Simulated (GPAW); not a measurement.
**MoSeS (multilayer of trigonal-prismatic sheets): G0W0 with GPAW, start to end**

Aim: the G0W0 gap of MoSeS (multilayer of trigonal-prismatic sheets) on LDA, step by step.

Method: LDA and many-body steps on it, plane waves, in GPAW 26.7.0.

**1. Starting point**

The cell holds 9 atoms: 3 Mo, 3 S and 3 Se. Cell: a = 3.252 Å, b = 3.252 Å, c = 26.800 Å, α = 90.0°, β = 90.0°, γ = 120.0°. Vacuum lies along c.

The start is a generated structure, not a measured one.

**2. Relaxation**

This step: GPAW 26.7.0; DFT, LDA, plane waves, PAW.

A relaxation at this level of theory: leftover forces would pass straight into the levels.

The input, run.py:

```python
import json
import numpy as np
from gpaw.mpi import world
from ase import Atoms
from ase.constraints import FixSymmetry
from ase.filters import FrechetCellFilter
from ase.optimize import BFGS
from gpaw import GPAW, PW, FermiDirac

atoms = Atoms(['Mo', 'S', 'Se', 'Mo', 'S', 'Se', 'Mo', 'S', 'Se'],
    cell=[[3.2525000000, 0.0000000000, 0.0000000000],
      [-1.6262500000, 2.8167476258, 0.0000000000],
      [0.0000000000, 0.0000000000, 26.8000000000]],
    scaled_positions=[[0.3333333333, 0.6666666667, 0.2652985074],
      [0.6666666667, 0.3333333333, 0.3257462687],
      [0.6666666667, 0.3333333333, 0.2048507463],
      [0.6666666667, 0.3333333333, 0.5000000000],
      [0.3333333333, 0.6666666667, 0.5604477613],
      [0.3333333333, 0.6666666667, 0.4395522387],
      [0.3333333333, 0.6666666667, 0.7347014926],
      [0.6666666667, 0.3333333333, 0.7951492537],
      [0.6666666667, 0.3333333333, 0.6742537313]],
    pbc=(True, True, False))
atoms.set_constraint(FixSymmetry(atoms))
atoms.calc = GPAW(mode=PW(550),
    xc='LDA',
    kpts={'size': (9, 9, 1), 'gamma': True},
    occupations=FermiDirac(0.02),
    convergence={'density': 1e-5},
    txt='relax.txt')
steps = []
opt = BFGS(FrechetCellFilter(atoms, mask=[1, 1, 0, 0, 0, 1]), logfile='bfgs.log')
opt.attach(lambda: steps.append([atoms.get_potential_energy(), atoms.cell[:], atoms.positions.copy(), atoms.get_forces()]))
converged = opt.run(fmax=0.03, steps=50)
res = {'converged': bool(converged), 'steps': steps, 'cell': atoms.cell[:], 'frac': atoms.get_scaled_positions()}

if world.rank == 0:
    with open('result.json', 'w') as f:
        json.dump(res, f, default=lambda x: x.tolist())
```

Started as:

```console
mpirun -n 12 gpaw python run.py
```

Numbers of over 12 decimals in the logs are rounded to 6 here.

The program printed:

```text
Step     Time          Energy          fmax
BFGS:    0       -71.161011        2.318041
BFGS:    1       -71.450338        1.061511
BFGS:    2       -71.572715        0.625293
[...]
BFGS:    6       -71.675263        0.081684
BFGS:    7       -71.675918        0.018624
```

Elapsed: 1.7 min, on 12 MPI ranks of Arm Neoverse V2, shared host; peak memory 3.7 GiB.

Step by step:

```
step  energy less that of the first step (eV)  largest force (eV/Å)
   1                                   0.0000                2.3180
   2                                  -0.2893                1.0615
   3                                  -0.4117                0.3626
   4                                  -0.4289                0.2890
   5                                  -0.4687                0.3219
   6                                  -0.4761                0.3195
   7                                  -0.5143                0.0817
   8                                  -0.5149                0.0186
```

The atoms that moved most (Å):

```
atom     dx     dy      dz  length
 Mo1  0.000  0.000   0.064   0.064
 Mo4  0.000  0.000   0.058   0.058
  S8  0.000  0.000  -0.052   0.052
 Mo7  0.000  0.000   0.052   0.052
  S5  0.000  0.000  -0.042   0.042
  S2  0.000  0.000  -0.036   0.036
 Se9  0.000  0.000  -0.022   0.022
 Se6  0.000  0.000  -0.015   0.015
```

Final coordinates:

```cif
data_structure
_symmetry_space_group_name_H-M 'P 1'
_symmetry_Int_Tables_number 1
_cell_length_a 3.1783
_cell_length_b 3.1783
_cell_length_c 26.8000
_cell_angle_alpha 90.000
_cell_angle_beta 90.000
_cell_angle_gamma 120.000
_cell_volume 234.46
loop_
_atom_site_label
_atom_site_type_symbol
_atom_site_fract_x
_atom_site_fract_y
_atom_site_fract_z
_atom_site_occupancy
Mo1 Mo 0.33333 0.66667 0.26769 1
S2 S 0.66667 0.33333 0.32439 1
Se3 Se 0.66667 0.33333 0.20463 1
Mo4 Mo 0.66667 0.33333 0.50215 1
S5 S 0.33333 0.66667 0.55887 1
Se6 Se 0.33333 0.66667 0.43898 1
Mo7 Mo 0.33333 0.66667 0.73664 1
S8 S 0.66667 0.33333 0.79320 1
Se9 Se 0.66667 0.33333 0.67345 1
```

**3. Ground state**

The ground-state density comes first.

The input, run.py:

```python
import json
import numpy as np
from gpaw.mpi import world
from ase import Atoms
from gpaw import GPAW, PW, FermiDirac

atoms = Atoms(['Mo', 'S', 'Se', 'Mo', 'S', 'Se', 'Mo', 'S', 'Se'],
    cell=[[3.1783432627, 0.0000000000, 0.0000000000],
      [-1.5891716313, 2.7525260074, 0.0000000000],
      [0.0000000000, 0.0000000000, 26.8000000000]],
    scaled_positions=[[0.3333333333, 0.6666666667, 0.2676876895],
      [0.6666666667, 0.3333333333, 0.3243861153],
      [0.6666666667, 0.3333333333, 0.2046346276],
      [0.6666666667, 0.3333333333, 0.5021548938],
      [0.3333333333, 0.6666666667, 0.5588668109],
      [0.3333333333, 0.6666666667, 0.4389821407],
      [0.3333333333, 0.6666666667, 0.7366413068],
      [0.6666666667, 0.3333333333, 0.7931971203],
      [0.6666666667, 0.3333333333, 0.6734481356]],
    pbc=(True, True, False))
calc = GPAW(mode=PW(450),
    xc='LDA',
    kpts={'size': (12, 12, 1), 'gamma': True},
    occupations=FermiDirac(0.001),
    nbands=-10,
    convergence={'density': 1e-6, 'bands': -3},
    maxiter=100,
    txt='gs.txt')
atoms.calc = calc
res = {'energy': atoms.get_potential_energy()}
kpts = calc.get_ibz_k_points()
res['kpts'] = kpts
res['eigenvalues'] = [calc.get_eigenvalues(kpt=k) for k in range(len(kpts))]
res['n_electrons'] = calc.get_number_of_electrons()
calc.write('gs.gpw')

if world.rank == 0:
    with open('result.json', 'w') as f:
        json.dump(res, f, default=lambda x: x.tolist())
```

Started as:

```console
mpirun -n 12 gpaw python run.py
```

The program printed:

```text
__  _  _
 | _ |_)|_||  |
 |__||  | ||/\| - 26.7.0

Input parameters:
  mode=PW(ecut=450.000000),
  convergence={'density': 1e-06, 'bands': -3},
  kpts=MonkhorstPack(size=(12, 12, 1), gamma=True),
  maxiter=100,
  nbands=-10,
  occupations=Occupations(name='fermi-dirac', width=0.001, fixmagmom=False),
  xc=XC(name='LDA')
  [... matrices ...]
Diagonalizing LCAO Hamiltonian
Converting LCAO to pw mode

           S
        Mo

           Se

        S

           Mo
        Se

           S

        Mo

           Se

Atoms  # Å, Bohr magnetons
|   | symbol |         x |        y |         z |    initial magnetic moments |
| 0 |     Mo | -0.000000 | 1.835017 |  7.174030 | ( 0.0000,  0.0000,  0.0000) |
| 1 |      S |  1.589172 | 0.917509 |  8.693548 | ( 0.0000,  0.0000,  0.0000) |
| 2 |     Se |  1.589172 | 0.917509 |  5.484208 | ( 0.0000,  0.0000,  0.0000) |
| 3 |     Mo |  1.589172 | 0.917509 | 13.457751 | ( 0.0000,  0.0000,  0.0000) |
| 4 |      S | -0.000000 | 1.835017 | 14.977631 | ( 0.0000,  0.0000,  0.0000) |
| 5 |     Se | -0.000000 | 1.835017 | 11.764721 | ( 0.0000,  0.0000,  0.0000) |
| 6 |     Mo | -0.000000 | 1.835017 | 19.741987 | ( 0.0000,  0.0000,  0.0000) |
| 7 |      S |  1.589172 | 0.917509 | 21.257683 | ( 0.0000,  0.0000,  0.0000) |
| 8 |     Se |  1.589172 | 0.917509 | 18.048410 | ( 0.0000,  0.0000,  0.0000) |

Unit cell  # Å
| periodic |         x |        y |         z |   lengths |     angles |
|      yes |  3.178343 | 0.000000 |  0.000000 |  3.178343 |  90.000000 |
|      yes | -1.589172 | 2.752526 |  0.000000 |  3.178343 |  90.000000 |
|       no |  0.000000 | 0.000000 | 26.800000 | 26.800000 | 120.000000 |

Number of symmetries: 6
Symmetry operations  # r_c * U_cc + t_c -> r_c
|   | kind |            matrix            |
| 0 |  σ   |  1, 1, 0,  0,-1, 0,  0, 0, 1 |
| 1 |  E   |  1, 0, 0,  0, 1, 0,  0, 0, 1 |
| 2 |  C3  |  0, 1, 0, -1,-1, 0,  0, 0, 1 |
| 3 |  σ   |  0,-1, 0, -1, 0, 0,  0, 0, 1 |
| 4 |  σ   | -1, 0, 0,  1, 1, 0,  0, 0, 1 |
| 5 |  C3  | -1,-1, 0,  1, 0, 0,  0, 0, 1 |

BZ-sampling:
  Number of BZ points: 144
  Number of IBZ points: 19

  Monkhorst-Pack size: [12, 12, 1]
  Monkhorst-Pack shift: [0.041667, 0.041667, 0.0]

K-points  # in reciprocal-cell coordinates
|     |                                coordinates |     weight |
|   0 | ( -0.00000000,  -0.00000000,   0.00000000) | 0.00694444 |
|   1 | (  0.08333333,  -0.00000000,   0.00000000) | 0.04166667 |
|   2 | (  0.16666667,  -0.08333333,   0.00000000) | 0.04166667 |
|   3 | (  0.16666667,  -0.00000000,   0.00000000) | 0.04166667 |
|   4 | (  0.25000000,  -0.08333333,   0.00000000) | 0.08333333 |
|   5 | (  0.25000000,  -0.00000000,   0.00000000) | 0.04166667 |
|   6 | (  0.33333333,  -0.16666667,   0.00000000) | 0.04166667 |
|   7 | (  0.33333333,  -0.08333333,   0.00000000) | 0.08333333 |
|   8 | (  0.33333333,  -0.00000000,   0.00000000) | 0.04166667 |
|   9 | (  0.33333333,   0.33333333,   0.00000000) | 0.01388889 |
| ... |                                            |            |
|  18 | (  0.50000000,   0.50000000,   0.00000000) | 0.02083333 |

Plane wave coefficients: 5181
Cutoff: 450.000000 eV

Spin-components: 1 (collinear spins)
Bands:           49
Projectors:      48
Spin-degeneracy: 2
Datatype:        complex128

  Storage: CPU
  Wave functions: 77_176_176 bytes (6_431_348 per core)
  Projectors: 53_550_816 bytes (4_462_568 per core)
  [... matrices ...]
Parallelization:
  kpt:    4
  domain: 3
  band:   1

Density:
  Valence electrons: 78.0
  Components: 1
  Grid points: [ 16  16 135]
  Charge: 0.0  # |e|

Potential:
  Grid points: [ 16  16 135]

species:
  Mo:
    name:    Molybdenum
    Z:       42.0
    valence: 14
    core:    28
    charge:  0.0  # [|e|]
    compensation charges:
      type: gauss
      rc: 0.38  # [Å]
      lmax: 2
    cutoffs:
      filter: 2.16  # [Å]
      core: 1.42  # [Å]
    projectors
    | kind |    occ | energy [eV] | rcut [Å] |
    |   4s |  2.000 |     -64.384 |    1.238 |
    |   5s |  1.000 |      -4.319 |    1.238 |
    |   4p |  6.000 |     -38.595 |    1.296 |
    |   5p |  0.000 |      -1.161 |    1.296 |
    |   4d |  5.000 |      -3.933 |    1.296 |
    |    d |        |      23.278 |    1.296 |

    Using partial waves for Mo as LCAO basis

  S:
    name:    Sulfur
    Z:       16.0
    valence: 6
    core:    10
    charge:  0.0  # [|e|]
    compensation charges:
      type: gauss
      rc: 0.24  # [Å]
      lmax: 2
    cutoffs:
      filter: 1.77  # [Å]
      core: 1.66  # [Å]
    projectors
    | kind |    occ | energy [eV] | rcut [Å] |
    |   3s |  2.000 |     -17.278 |    0.974 |
    |   3p |  4.000 |      -7.106 |    0.979 |
    |    s |        |       9.933 |    0.974 |
    |    p |        |      20.105 |    0.979 |
    |    d |        |       0.000 |    0.900 |

    Using partial waves for S as LCAO basis

  Se:
    name:    Selenium
    Z:       34.0
    valence: 6
    core:    28
    charge:  0.0  # [|e|]
    compensation charges:
      type: gauss
      rc: 0.27  # [Å]
      lmax: 2
    cutoffs:
      filter: 1.77  # [Å]
      core: 2.67  # [Å]
    projectors
    | kind |    occ | energy [eV] | rcut [Å] |
    |   4s |  2.000 |     -17.472 |    0.847 |
    |   4p |  4.000 |      -6.656 |    1.005 |
    |    s |        |       9.739 |    0.847 |
    |    p |        |      20.555 |    1.005 |
    |    d |        |       0.000 |    0.847 |

    Using partial waves for Se as LCAO basis

Reference energy: -560584.711865  # eV

eigensolver:
  PPCG
  Converge bands: -3
  niter=2

density mixing:
  MSR1-Mixer
  Pratt-step length: 0.05
  Maximum mixing coefficient: 0.75
  Old densities: 10
  SVD Regularization: 0.005
  Good broyden scale: 1.0
  Trust region scale: 1.0
  Backstep threshold: 4.0
  History deletion threshold: 6.0
  Fourier metric: weight=20.0, sigma=0.015

occupation numbers:
  Fermi-Dirac:
    width: 0.0010  # eV

poisson solver:
  ecut: 3600.000000  # eV

xc functional:
  name: None

Initialization done in: 1.132 s

convergence criteria:
- Maximum integral of absolute [dens]ity change: 1e-06 electrons / valence electron
- Maximum [total energy] change in last 3 cyles: 0.0005 eV / valence electron
- Maximum integral of absolute [eigenst]ate change: 4e-08 eV^2 / valence electron
maximum number of iterations: 100

SCF iterations
|iter     |     time |      energy | eigst |  dens |
|iter:   1|  |  -75.406517 | +0.77 |       |
|iter:   2|  |  -74.394756 | -0.40 | -1.01 |
|iter:   3|  |  -72.086976 | -0.69 | -1.09 |
|iter:   4|  |  -71.733004 | -0.99 | -1.38 |
|iter:   5|  |  -71.695755 | -1.12 | -1.77 |
|iter:   6|  |  -71.716519c| -1.16 | -1.89 |
|iter:   7|  |  -71.622763 | -1.61 | -1.96 |
|iter:   8|  |  -71.623153 | -2.46 | -2.56 |
|iter:   9|  |  -71.620050c| -2.81 | -2.70 |
|iter:  10|  |  -71.620134c| -3.10 | -3.16 |
|iter:  11|  |  -71.619902c| -3.48 | -3.25 |
|iter:  12|  |  -71.619906c| -3.71 | -3.78 |
|iter:  13|  |  -71.619899c| -3.84 | -3.93 |
|iter:  14|  |  -71.619899c| -3.91 | -4.41 |
|iter:  15|  |  -71.619899c| -3.90 | -4.66 |
|iter:  16|  |  -71.619899c| -4.19 | -4.96 |
|iter:  17|  |  -71.619898c| -4.35 | -5.24 |
|iter:  18|  |  -71.619898c| -4.37 | -5.53 |
|iter:  19|  |  -71.619898c| -4.39 | -6.07c|
|iter:  20|  |  -71.619898c| -4.48 | -6.41c|
|iter:  21|  |  -71.619898c| -4.84 | -7.04c|
|iter:  22|  |  -71.619898c| -5.02 | -7.39c|
|iter:  23|  |  -71.619898c| -5.17 | -7.74c|
|iter:  24|  |  -71.619898c| -5.31 | -8.01c|
|iter:  25|  |  -71.619898c| -5.50 | -8.33c|
|iter:  26|  |  -71.619898c| -5.45 | -8.45c|
|iter:  27|  |  -71.619898c| -5.71 | -8.46c|
|iter:  28|  |  -71.619898c| -5.77 | -8.79c|
[...]
|iter:  38|  |  -71.619898c| -6.42 | -9.60c|
|iter:  39|  |  -71.619898c| -6.70 | -9.83c|
|iter:  40|  |  -71.619898c| -6.55 | -9.79c|
|iter:  41|  |  -71.619898c| -6.82 |-10.17c|
|iter:  42|  |  -71.619898c| -6.73 | -9.91c|
|iter:  43|  |  -71.619898c| -6.89 |-10.23c|
|iter:  44|  |  -71.619898c| -6.83 | -9.99c|
|iter:  45|  |  -71.619898c| -6.83 |-10.40c|
|iter:  46|  |  -71.619898c| -6.87 |-10.12c|
|iter:  47|  |  -71.619898c| -6.89 |-10.46c|
|iter:  48|  |  -71.619898c| -6.91 |-10.27c|
|iter:  49|  |  -71.619898c| -6.91 |-10.61c|
|iter:  50|  |  -71.619898c| -6.90 |-10.37c|
|iter:  51|  |  -71.619898c| -6.88 |-10.86c|
|iter:  52|  |  -71.619898c| -6.99 |-10.52c|
[...]
|iter:  60|  |  -71.619898c| -7.24 |-11.01c|
|iter:  61|  |  -71.619898c| -7.26 |-11.14c|
|iter:  62|  |  -71.619898c| -7.18 |-11.24c|
|iter:  63|  |  -71.619898c| -7.25 |-11.22c|
|iter:  64|  |  -71.619898c| -7.38 |-11.55c|
|iter:  65|  |  -71.619898c| -7.40c|-11.38c|

Converged in 65 steps
SCF loop duration: 31.908 s (0.491 s/step)
Energy contributions relative to reference atoms: (reference = -560584.711865)
  [... matrices ...]
Energy contributions:
  Kinetic:          21.733060
  Coulomb:         -34.239172
  Zero:             -0.769383
  External:          0.000000
  Xc:              -58.344403
  Entropy:          -0.000000
  Spinorbit:         0.000000
  ----------------------------
  Free energy:     -71.619898
  Extrapolated:    -71.619898

dipole moment: (1.131785, -0.653393, -0.238008)  # |e|*Ang

Fermi level: 4.719
Eigenvalues  # (at kpt = [-0.000, -0.000, 0.000])
| band index |      eig [eV] | occ [0-2] |
|          0 |       -57.254 |     2.000 |
|        ... |               |           |
|         31 |         2.471 |     2.000 |
|         32 |         2.674 |     2.000 |
|         33 |         2.674 |     2.000 |
|         34 |         3.134 |     2.000 |
|         35 |         3.134 |     2.000 |
|         36 |         3.604 |     2.000 |
|         37 |         3.987 |     2.000 |
|         38 |         4.465 |     2.000 |
|         39 |         6.357 |     0.000 |
[...]
|         43 |         6.809 |     0.000 |
|         44 |         6.809 |     0.000 |
|         45 |         7.194 |     0.000 |
|         46 |         7.194 |     0.000 |
|        ... |               |           |
|         48 |         7.299 |     0.000 |

Gap: 0.575 eV
Transition (v -> c):
  (s=0, k=0, n=38, [-0.00, -0.00, 0.00]) -> (s=0, k=6, n=39, [0.33, -0.17, 0.00])
Direct/indirect transitions are different
Direct gap: 0.849 eV
Transition at: (s=0, k=9, n=38, [0.33, 0.33, 0.00])
vacuum-level: 9.689  # V
# Writing to gs.gpw (mode='')
  [... matrices ...]
```

The job ended after 35 s (12 MPI ranks; peak memory 2.1 GiB).

This step gave:

- total energy: -71.6199 eV
- gap: 0.5750 eV
- k of the valence top: 0, 0, 0
- k of the conduction bottom: 0.3333, -0.1667, 0
- least direct gap: 0.8485 eV

The gap is indirect, with the least direct gap 0.27 eV higher.

**4. Bands along the symmetry lines**

Levels along a band path, at the cheap level, show where the edges lie and whether the meshes to come will hold them.

The input, run.py:

```python
import json
import numpy as np
from gpaw.mpi import world
from gpaw import GPAW

path = [[0.000000, 0.000000, 0.000000],
    [0.062500, 0.000000, 0.000000],
    [0.125000, 0.000000, 0.000000],
    [0.187500, 0.000000, 0.000000],
    [0.250000, 0.000000, 0.000000],
    [0.312500, 0.000000, 0.000000],
    [0.375000, 0.000000, 0.000000],
    [0.437500, 0.000000, 0.000000],
    [0.500000, 0.000000, 0.000000],
    [0.479167, 0.041667, 0.000000],
    [0.458333, 0.083333, 0.000000],
    [0.437500, 0.125000, 0.000000],
    [0.416667, 0.166667, 0.000000],
    [0.395833, 0.208333, 0.000000],
    [0.375000, 0.250000, 0.000000],
    [0.354167, 0.291667, 0.000000],
    [0.333333, 0.333333, 0.000000],
    [0.291667, 0.291667, 0.000000],
    [0.250000, 0.250000, 0.000000],
    [0.208333, 0.208333, 0.000000],
    [0.166667, 0.166667, 0.000000],
    [0.125000, 0.125000, 0.000000],
    [0.083333, 0.083333, 0.000000],
    [0.041667, 0.041667, 0.000000],
    [0.000000, 0.000000, 0.000000]]
calc = GPAW('gs.gpw').fixed_density(kpts=path,
    symmetry='off',
    nbands=49,
    convergence={'bands': 45},
    txt='bands.txt')
res = {}
kpts = calc.get_ibz_k_points()
res['kpts'] = kpts
res['eigenvalues'] = [calc.get_eigenvalues(kpt=k) for k in range(len(kpts))]
res['n_electrons'] = calc.get_number_of_electrons()

if world.rank == 0:
    with open('result.json', 'w') as f:
        json.dump(res, f, default=lambda x: x.tolist())
```

Started as:

```console
mpirun -n 12 gpaw python run.py
```

The program printed:

```text
Diagonalizing LCAO Hamiltonian
Converting LCAO to pw mode
convergence criteria:
- Maximum integral of absolute [eigenst]ate change: 4e-08 eV^2 / valence electron
maximum number of iterations: 100

SCF iterations
|iter     |     time |      energy | eigst |  dens |
|iter:   1|  |             | +0.55 |       |
|iter:   2|  |             | -0.61 |       |
|iter:   3|  |             | -1.65 |       |
[...]
|iter:  21|  |             | -7.12 |       |
|iter:  22|  |             | -7.31 |       |
|iter:  23|  |             | -7.44c|       |
SCF steps: 23
  __  _  _
 | _ |_)|_||  |
 |__||  | ||/\| - 26.7.0

Input parameters:
  mode=PW(ecut=450.000000),
  convergence={'bands': 45},
  gpts=array([ 16,  16, 135]),
  kpts=KPoints(kpts=array([[0.      , 0.      , 0.      ],
         [0.0625  , 0.      , 0.      ],
         [0.125   , 0.      , 0.      ],
         [0.1875  , 0.      , 0.      ],
[...]
[0.479167, 0.041667, 0.      ],
         [0.458333, 0.083333, 0.      ],
[...]
[0.416667, 0.166667, 0.      ],
[...]
[0.25    , 0.25    , 0.      ],
[...]
[0.125   , 0.125   , 0.      ],
         [0.083333, 0.083333, 0.      ],
         [0.041667, 0.041667, 0.      ],
         [0.      , 0.      , 0.      ]])),
  maxiter=100,
  nbands=49,
  occupations=Occupations(name='fermi-dirac', width=0.001, fixmagmom=False),
  parallel={},
  symmetry=Symmetry(point_group=False, time_reversal=False),
  xc=XC(name='LDA')
```

The job ended after 21 s (12 MPI ranks; peak memory 2.3 GiB).

This step gave:

```
gap                        : 0.5750 eV
k of the valence top       : 0, 0, 0
k of the conduction bottom : 0.1667, 0.1667, 0
least direct gap           : 0.8485 eV
```

The gap is 0.575 eV, as in the run before at this level.

Electronic bands along the path, in eV, zero at the top of the highest filled band:

```
  point  band 36  band 37  band 38  band 39  band 40  band 41  band 42  band 43
      Γ    -1.33    -0.86    -0.48     0.00     1.89     1.89     2.29     2.29
halfway    -1.61    -1.57    -1.28    -0.90     0.85     1.36     1.39     1.79
      M    -1.33    -1.29    -0.84    -0.82     1.18     1.56     1.63     2.04
halfway    -2.09    -1.35    -0.90    -0.43     1.04     1.49     1.89     1.95
      K    -2.30    -1.12    -0.68    -0.21     0.64     1.09     1.55     1.56
halfway    -1.70    -1.34    -1.25    -0.78     0.57     1.06     1.35     1.49
      Γ    -1.33    -0.86    -0.48     0.00     1.89     1.89     2.29     2.29
```

[end of part 1 of 2]

[Paths, hosts, dates, memory and timing lines, banners, echoed tables and standing remarks are left out of the program output.]

[Logs are printed without paths, hosts, clocks, repeated set-up lines and the standing remarks that a program may print on its own settings, such as how far it seeks lower states.]

[Runs of the session that timed out or met a known fault of the program may be left out.]

[Hosts, paths, dates, database ids (printed as entryN), source tags and the programs' standing remarks are cut or masked in the printed files.]
